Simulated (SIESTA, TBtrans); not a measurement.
# Green-function transport: 21 atomic layers of AlAs(001), As-terminated, between Pd(100) leads (relaxed at zero bias, lead layers held), part 4 of 4

Aim: how much does the transmission of 21 atomic layers of AlAs(001), As-terminated, between Pd(100) leads (relaxed at zero bias, lead layers held) hang on the level of theory, and what does each level cost? The current runs along the third cell vector; the first and last atoms are layers of the leads.

SIESTA 5.4.2 and TBtrans 5.4.2; PBE, numerical atomic orbitals (DZP), PseudoDojo norm-conserving files converted to PSML; other levels are named step by step (the session's first sound run).

So far, conductance (G₀): step 5 (transmission at zero bias, case PBE, DZP, periodic) 3.3e-5. Also open channels of the lead: step 5 3.51.

In doubt: a PseudoDojo file used here is known to give poor structures and forces (step 7), which bears on pressures, cells, forces and phonons.

**7. Transmission at zero bias, case basis SZP**

This step: PBE, numerical atomic orbitals (SZP), PseudoDojo norm-conserving files converted to PSML; Hamiltonian of the periodic cell between leads' self-energies (TBtrans 5.4.2).

Contents of TBT.fdf:

```
TS.Voltage 0 eV
TBT.HS DEV.TSHS
%block TBT.k
  8 0 0 0.0
  0 8 0 0.0
  0 0 1 0.0
%endblock TBT.k
%block TBT.Contour.line
  from -1.02 eV to 1.02 eV
  delta 0.04 eV
  method mid-rule
%endblock TBT.Contour.line
TBT.T.Bulk true
TBT.DOS.Gf true
TBT.T.Eig 3
TBT.Elecs.Eta 0.0001 eV
%include DEV.fdf
```

Run with:

```
$ OMP_NUM_THREADS=1 mpirun -n 4 tbtrans TBT.fdf > szp.tbt0.out
```

The program printed:

```text
[set-up: chosen lines alone; mixer, timer, moment and ruler lines and repeats of a warning are left out throughout]
                           *  WELCOME TO TBtrans  *
reinit: Reading from file TBT.fdf
reinit: System Label: DEV
tbt: Number of transport k-points = 34
tbt: Electronic temperature (reference)             =  300.0000 K
tbt: No applied bias
tbt:           >> Electrodes <<
tbt: >> Left
tbt:   Chemical shift                               =    0.000000 eV
tbt:   Electronic temperature                       =  300.000000 K
[...]
tbt:   Electronic temperature                       =  300.000000 K
tbt:   Electrode self-energy imaginary Eta          =  0.1000E-03 eV
ts:              >> TBtrans contour <<
 Left principal cell is perfect!
 Right principal cell is perfect!
Region (31): [A]-device
  [ 9 -- 39 ]
  [ 1 -- 8 ]
  [ 9 -- 14 ]
  [ 40 -- 47 ]
  [ 33 -- 39 ]
Region (5): [TRI] device region
tbt: [memory] sum of electrode and sparse: 12.211 MB
tbt: Estimated file size of DEV.TBT.nc: 3.897 MB
[...]
Currents (ensure entire Fermi function window):
Left -> Right, V [V] / I [A]:  0.00000     V /  0.00000     A
Left -> Right, V [V] / P [W]:  0.00000     V /  0.00000     W
```

Elapsed: 58 s, on 4 MPI ranks of Arm Neoverse V1, shared host; peak memory 0.23 GiB.

Numbers from this step:

```
transmission at the Fermi level : 3.47e-5
conductance                     : 3.22e-5 G₀
conductance per area            : 1.61e10 S/m²
```

One spin. Table of transmission by energy, zero at the Fermi level:

```
energy (eV)  transmission
     -1.000       0.00789
     -0.960        0.0172
     -0.920        8.4e-4
     -0.800        1.8e-4
     -0.720        1.2e-4
     -0.600        7.3e-5
     -0.520        5.7e-5
     -0.440        4.5e-5
     -0.320        3.6e-5
     -0.240        3.6e-5
     -0.160        3.1e-5
     -0.040        3.3e-5
      0.000        3.5e-5
      0.040        3.0e-5
      0.160        1.9e-5
      0.240        1.8e-5
      0.320        2.0e-5
      0.440        2.3e-5
      0.520        3.0e-5
      0.600        3.7e-5
      0.720        5.3e-5
      0.800        8.0e-5
      0.920        2.0e-4
      1.000        5.6e-4
```

The conductance is 3.2e-5 G0, 3.3 % under that of the case PBE, DZP, periodic. The largest eigenchannels at the Fermi level pass 3.4e-5 and 1.0e-6 (means over the transverse mesh). A single transverse k-point gives 54 % of T at the Fermi level, so the value hangs on the mesh. Per area that is a resistance of 62.3 Ω µm².

**8. Levels compared**

This step: transmission of one junction over levels of basis, functional and code, with cost (SIESTA post-processed).

The levels are set side by side. They share one geometry, unless a row names other leads, so they differ by the settings that each row names.

Times from shared hosts. Ladder, by row:

```
             level  program  T at E_F, sum over listed spins  conductance (G0)  r.m.s. of T(E) from the first row  core-minutes, all zero-bias steps
PBE, DZP, periodic  TBtrans                          4.13e-5           3.33e-5                                  0                              86.64
         basis SZP  TBtrans                          3.47e-5           3.22e-5                            0.00995                              38.68
```

1e-10 stands for smaller values and for energies where a level's lead has no channel. Transmission against energy, zero at the Fermi level:

```
energy (eV)  PBE, DZP, periodic  basis SZP
     -1.000              0.0703    0.00789
     -0.920              4.8e-4     8.4e-4
     -0.800              1.6e-4     1.8e-4
     -0.720              1.0e-4     1.2e-4
     -0.600              6.4e-5     7.3e-5
     -0.520              5.0e-5     5.7e-5
     -0.440              4.1e-5     4.5e-5
     -0.320              3.2e-5     3.6e-5
     -0.240              3.3e-5     3.6e-5
     -0.160              2.8e-5     3.1e-5
     -0.040              3.2e-5     3.3e-5
      0.000              4.1e-5     3.5e-5
      0.040              2.8e-5     3.0e-5
      0.160              1.9e-5     1.9e-5
      0.240              2.0e-5     1.8e-5
      0.320              2.3e-5     2.0e-5
      0.440              2.9e-5     2.3e-5
      0.520              6.5e-5     3.0e-5
      0.600              4.8e-5     3.7e-5
      0.720              8.9e-5     5.3e-5
      0.800              1.6e-4     8.0e-5
      0.920              8.1e-4     2.0e-4
      0.960              0.0291     3.1e-4
      1.000             0.00963     5.6e-4
```

**9. Summary of results**

- conductance, PBE, DZP, periodic: 3.3e-5 G₀
- conductance, basis SZP: 3.2e-5 G₀
- largest force component left on a free atom in the relaxation shown, at its settings: 0.0734 eV/Å

What this shows: The conductance is 3.3e-5 G0 by PBE, DZP, periodic and spans 3.2e-5 (basis SZP) to 3.3e-5 G0 (PBE, DZP, periodic) over the 2 levels of the ladder counted here; side tests aren't counted. So the choice hardly matters here. In the case PBE, DZP, periodic the junction passes 9.7e-4 % of what the lead's channels allow, which is tunnelling. Among rungs that give a conductance the cost spans 39 to 87 core-minutes on shared hosts, where costs within about 30 % count as alike and the number of cycles enters too; among the ladder's rungs the cheapest within 10 % of the conductance by PBE, DZP, periodic is basis SZP, a match at the Fermi level that need not hold over the whole curve. In the case PBE, DZP, periodic T(E) doesn't run one way near the Fermi level; it lies from 2.4e-5 to 4.1e-5 within 0.08 eV. The transverse mesh and the energy step were not refined, so the conductance is not shown to be converged. The join to the bulk electrodes is poor in 1 of the transmission runs shown, as the density of states beside them shows, so differences of a few per cent between cases aren't significant. The barrier is strained to the lead's lattice, with one termination and registry; semilocal functionals give it too small a gap. Of the session's 8 records, 1 is not shown: repeated electrode runs and relaxations, cycles of the same form as earlier ones, some side tests of settings, or summaries that rest on unsound runs.

[Logs are printed without paths, hosts, clocks, repeated set-up lines and the standing remarks that a program may print on its own settings, such as how far it seeks lower states.]

[Hosts, paths, dates, database ids (printed as entryN), source tags and the programs' standing remarks are cut or masked in the printed files.]

[The hand estimate by Mott's formula is printed only where it lies within 25 % of the full integral.]
